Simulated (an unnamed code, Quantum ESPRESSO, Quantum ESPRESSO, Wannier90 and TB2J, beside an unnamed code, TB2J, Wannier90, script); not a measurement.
# 1 ML Cr on Ir(001), 1 substrate layers: exchange couplings from Wannier functions

How far can couplings from a Wannier model of 1 ML Cr on Ir(001), 1 substrate layers be trusted?

Program: Quantum ESPRESSO, Wannier90 and TB2J, beside the unnamed code. Level of theory: PBE, plane waves, collinear spins. Results are calculated unless marked as measured.

This account leaves out most program logs.

In doubt: couplings from runs with rigid moments are approximate, which would bear on exchange couplings and what follows from them.

## Step 1: Set-up

The cell holds 2 atoms: 1 Ir and 1 Cr. Cell: a = 2.709 Å, b = 2.709 Å, c = 15.809 Å, α = 90.0°, β = 90.0°, γ = 90.0°. pseudomorphic film on a typed substrate lattice, hard-sphere layer spacings, unrelaxed, 14 A of vacuum. Vacuum lies along c.

 

## Step 2: Collinear state

Isotropic couplings come from the two spin channels of a collinear state, so this run has no spin–orbit coupling. It also sets the energy scale for the windows.

Starting order: parallel moments.

Input file scf.in:

```
&control
  calculation = 'scf', prefix = 'w', outdir = './tmp', pseudo_dir = './pseudo'
/
&system
  ibrav = 0, nat = 2, ntyp = 2
  ecutwfc = 80
  occupations = 'smearing', smearing = 'fd', degauss = 0.003675
  nbnd = 29
  nspin = 2
  starting_magnetization(2) = 0.268
/
&electrons
  conv_thr = 1e-09, mixing_beta = 0.4, mixing_mode = 'plain', electron_maxstep = 100
/
CELL_PARAMETERS angstrom
 2.70906800 0.00000000 0.00000000
 0.00000000 2.70906800 0.00000000
 0.00000000 0.00000000 15.80865800
ATOMIC_SPECIES
 Ir 1.0 Ir.upf
 Cr 1.0 Cr.upf
ATOMIC_POSITIONS crystal
 Ir 0.00000000 0.00000000 0.44279500
 Cr 0.50000000 0.50000000 0.55720500
K_POINTS automatic
 8 8 1 0 0 0
```

On the command line:

```
OMP_NUM_THREADS=1 mpirun -n 2 pw.x -nk 2 -in scf.in > scf.out
```

Numbers from this step:

- Fermi energy: 1.627 eV
- magnetization: 3.9 μB
- absolute magnetization: 4.25 μB

Spin moment in the sphere by atom:

| atom | spin moment in the sphere (μB) |
| --- | --- |
| Ir1 | -0.06 |
| Cr2 | 3.26 |

The run ends ferromagnetic, in the typed pattern.

## Step 3: States on the Wannier mesh

This interface needs every point of a uniform mesh, without symmetry, and many empty states for the outer window.

Input file nscf.in:

```
&control
  calculation = 'nscf', prefix = 'w', outdir = './tmp', pseudo_dir = './pseudo', verbosity = 'low'
/
&system
  ibrav = 0, nat = 2, ntyp = 2
  ecutwfc = 80
  occupations = 'smearing', smearing = 'fd', degauss = 0.003675
  nbnd = 89
  nspin = 2
  starting_magnetization(2) = 0.268
  nosym = .true., noinv = .true.
/
&electrons
  conv_thr = 1e-09, mixing_beta = 0.4, mixing_mode = 'plain', electron_maxstep = 100, diago_full_acc = .true.
/
CELL_PARAMETERS angstrom
 2.70906800 0.00000000 0.00000000
 0.00000000 2.70906800 0.00000000
 0.00000000 0.00000000 15.80865800
ATOMIC_SPECIES
 Ir 1.0 Ir.upf
 Cr 1.0 Cr.upf
ATOMIC_POSITIONS crystal
 Ir 0.00000000 0.00000000 0.44279500
 Cr 0.50000000 0.50000000 0.55720500
K_POINTS crystal
25
 0.0000000000 0.0000000000 0.0000000000 0.04000000
 0.0000000000 0.2000000000 0.0000000000 0.04000000
 0.0000000000 0.4000000000 0.0000000000 0.04000000
 ... (the rest of the uniform mesh)
```

On the command line:

```
OMP_NUM_THREADS=1 mpirun -n 2 pw.x -nk 2 -in nscf.in > nscf.out
```

## Step 4: The interface to Wannier90, spin up

Overlaps and projections are written for Wannier90; the same call with spin_component = 'down' serves the other channel.

Input file pw2wan.in:

```
&inputpp
  outdir = './tmp', prefix = 'w', seedname = 'w_up'
  write_mmn = .true., write_amn = .true., spin_component = 'up'
/
```

On the command line:

```
OMP_NUM_THREADS=1 mpirun -n 2 pw2wannier90.x -in pw2wan.in > pw2wannier90_up.out
```

## Step 5: Wannier90, spin up

The subspace is chosen for smoothness across the zone with the frozen states kept; with no localisation steps the functions are the projections of the trial orbitals on that subspace.

Input file w_up.win:

```
num_wann = 18
num_bands = 81
exclude_bands = 1-8
dis_win_max = 41.36
dis_froz_max = 4.63
dis_num_iter = 100
dis_conv_tol = 1e-7
dis_mix_ratio = 0.8
num_iter = 0
conv_tol = 1e-6
conv_window = 4
num_print_cycles = 50
guiding_centres = true
write_hr = true
write_xyz = true
begin projections
f=0.000000,0.000000,0.442795:s;p;d
f=0.500000,0.500000,0.557205:s;p;d
end projections
begin unit_cell_cart
ang
 2.70906800 0.00000000 0.00000000
 0.00000000 2.70906800 0.00000000
 0.00000000 0.00000000 15.80865800
end unit_cell_cart
begin atoms_frac
Ir 0.00000000 0.00000000 0.44279500
Cr 0.50000000 0.50000000 0.55720500
end atoms_frac
mp_grid = 5 5 1
begin kpoints
 0.0000000000 0.0000000000 0.0000000000
 0.0000000000 0.2000000000 0.0000000000
 0.0000000000 0.4000000000 0.0000000000
 ... (the rest of the uniform mesh)
end kpoints
```

On the command line:

```
OMP_NUM_THREADS=1 mpirun -n 2 wannier90.x w_up > wannier90_up.out
```

Wannier90's subspace iteration was stopped at its cap, which is common practice; the check of the interpolation is the first test of the model.

Read from the output:

```yaml
gauge_invariant_spread: 14.47 Å²
diagonal_spread: 0.04124 Å²
off_diagonal_spread: 10.43 Å²
total_spread: 24.94 Å²
```

Interpolated by postw90 (geninterp) along a path through the zone, the model misses the run's bands near the Fermi energy by 15 meV r.m.s. (98 meV at most).

## Step 6: Wannier90, spin down

w_dn.win is the same file as w_up.win; the overlaps are those of the other spin channel.

On the command line:

```
OMP_NUM_THREADS=1 mpirun -n 2 wannier90.x w_dn > wannier90_dn.out
```

Wannier90's subspace iteration was stopped at its cap, which is common practice; the check of the interpolation is the first test of the model.

This step gave:

```yaml
gauge_invariant_spread: 14.90 Å²
diagonal_spread: 0.05702 Å²
off_diagonal_spread: 10.67 Å²
total_spread: 25.62 Å²
```

Interpolated by postw90 (geninterp) along a path through the zone, the model misses the run's bands near the Fermi energy by 9.7 meV r.m.s. (37 meV at most).

## Step 7: Couplings by TB2J, mesh 9×9×1

TB2J builds Green's functions from the two spin models and rotates the on-site exchange splitting of each magnetic atom.

On the command line:

```
OMP_NUM_THREADS=1 wann2J.py --posfile POSCAR --efermi 1.6265 --kmesh 9 9 1 --elements Cr --prefix_up w_up --prefix_down w_dn --emin -8.9 --nz 60 --rcut 8 --np 1 --output_path TB2J_results > tb2j.out
```

exchange.out, its first lines:

```text
==========================================================================================
Information:
Exchange parameters generated by TB2J 0.9.22
 Input from collinear Wannier90 data.
 Tight binding data from ./.
 Prefix of wannier function files:w_up and w_dn.
Warning: Please check if the noise level of Wannier function Hamiltonian to make sure it is much smaller than the exchange values.

Wannier90 WS interpolation: global ndegen Wigner-Seitz weights (scheme 1).

==========================================================================================
Cell (Angstrom):
2.70906800  0.00000000  0.00000000
0.00000000  2.70906800  0.00000000
0.00000000  0.00000000  15.80865800

==========================================================================================
Atoms:
(Note: charge and magmoms only count the wannier functions.)
Atom number        x             y             z       w_charge  w_magmom
Ir1             0.00000000    0.00000000    6.99999472    9.0907   -0.1347
Cr1             1.35453400    1.35453400    8.80866328    5.9644    3.9290
Total                                                    15.0551    3.7943

==========================================================================================
Orbitals used in decomposition:
The name of the orbitals for the decomposition:
Cr1 : ['orb_1', 'orb_2', 'orb_3', 'orb_4', 'orb_5', 'orb_6', 'orb_7', 'orb_8', 'orb_9']

==========================================================================================
Exchange:
    i      j          R        J_iso(meV)          vector          distance(A)
----------------------------------------------------------------------------------------
   Cr1   Cr1   (  0,   1,   0) -3.6816   ( 0.000,  2.709,  0.000)  2.709
J_iso: -3.6816
Combined J tensor (meV) [J = Jiso*I + DMI_antisymmetric + Jani_symmetric]:
[[-3.682  0.     0.   ]
 [ 0.    -3.682  0.   ]
 [ 0.     0.    -3.682]]
----------------------------------------------------------------------------------------
   Cr1   Cr1   (  1,   0,   0) -3.6816   ( 2.709,  0.000,  0.000)  2.709
J_iso: -3.6816
Combined J tensor (meV) [J = Jiso*I + DMI_antisymmetric + Jani_symmetric]:
[[-3.682  0.     0.   ]
 [ 0.    -3.682  0.   ]
 [ 0.     0.    -3.682]]
----------------------------------------------------------------------------------------
   Cr1   Cr1   ( -1,   0,   0) -3.6816   (-2.709,  0.000,  0.000)  2.709
J_iso: -3.6816
Combined J tensor (meV) [J = Jiso*I + DMI_antisymmetric + Jani_symmetric]:
[[-3.682  0.     0.   ]
 [ 0.    -3.682  0.   ]
 [ 0.     0.    -3.682]]
----------------------------------------------------------------------------------------
   Cr1   Cr1   (  0,  -1,   0) -3.6816   ( 0.000, -2.709,  0.000)  2.709
J_iso: -3.6816
Combined J tensor (meV) [J = Jiso*I + DMI_antisymmetric + Jani_symmetric]:
[[-3.682  0.     0.   ]
 [ 0.    -3.682  0.   ]
 [ 0.     0.    -3.682]]
```

## Step 8: The force theorem without a model

The same theorem can be summed over the plane-wave states with the whole exchange field, which needs no model and serves as the reference.

Input file input.yaml:

```yaml
crystal:
  lattice:
    - [2.709068, 0.0, 0.0]
    - [0.0, 2.709068, 0.0]
    - [0.0, 0.0, 15.808658]
  atoms:
    - { symbol: Ir, position: [0.0, 0.0, 0.442795] }
    - { symbol: Cr, position: [0.5, 0.5, 0.557205], spin: 2.5 }
magnetization:
  spin_polarized: true
kpoints:
  mp_grid: { grid: [8, 8, 1] }
scf:
  occupations: { method: fermi_dirac, width: 0.1 }
  max_iter: 120
hamiltonian:
  xc: pbe
output:
  eigenstates:
    nscf_kmesh: { grid: [9, 9, 1] }
    top_band: c46
    exchange_couplings: { magnetic: [{ species: Cr }], moments: rigid }
```

On the command line:

```
dft run input.yaml --threads 2 --pin off --max-ram 5120MiB --backend cpu --events-out ev --progress --plain --runs-dir out
```

It took 16 s on 2 threads; peak memory 0.42 GiB; 31 s of CPU time.

Both sets by shell (meV; means, or a range where the pairs of a shell differ clearly):

| pair | distance (Å) | pairs | TB2J | without a model |
| --- | --- | --- | --- | --- |
| Cr-Cr | 2.709 | 4 | -3.68 | 6.12 |
| Cr-Cr | 3.831 | 4 | -10.7 | -7.21 |
| Cr-Cr | 5.418 | 4 | 12.3 | 9.87 |
| Cr-Cr | 6.058 | 8 | 0.522 | -1.81 |

## Step 9: Results

```
J of Cr-Cr at 5.418 Å, TB2J (E = −Σ J e·e, ordered pairs) : 12.3 meV
J of Cr-Cr at 5.418 Å, without a model                    : 9.87 meV
r.m.s. difference over the listed pairs                   : 80 % of the reference
```

What this shows: For the strongest shell of the reference, Cr-Cr at 5.418 Å, TB2J gives 12.3 meV and the sum without a model 9.87 meV; over all listed pairs the two differ by 80 % of the reference (r.m.s.). The TB2J set misses by more than a quarter, so it isn't confirmed. TB2J takes the on-site part of the exchange splitting and leaves out spin-dependent hoppings, so its couplings hang on the Wannier functions; known faults of TB2J with misplaced Wannier centres can add to a miss. The reference is free of that choice, but its convergence in the mesh wasn't tested. Potentials (norm-conserving and PAW), meshes and smearings (0.05 and 0.1 eV) differ too, and the largest site moments are 3.26 and 3.12 μB. Both rotate rigid moments at a frozen potential, which can miss size and sign. The typed state was kept; it was not shown to be the lowest, and a real sample may order otherwise.

[Logs and program files are shortened in this print: banners, set-up blocks, solver, clock and traceback lines can be left out without a mark of their own.]

[Logs are printed without paths, hosts, clocks, repeated set-up lines and the standing remarks that a program may print on its own settings, such as how far it seeks lower states.]

[Hosts, paths, dates, database ids (printed as entryN), source tags and the programs' standing remarks are cut or masked in the printed files.]

[Where a cell is said to come from a database of computed structures, the database is the Materials Project.]

[Lattice constants of own cells that a recipe calls measured were typed without a cited source.]

[This study's Quantum ESPRESSO runs used version 7.5.]
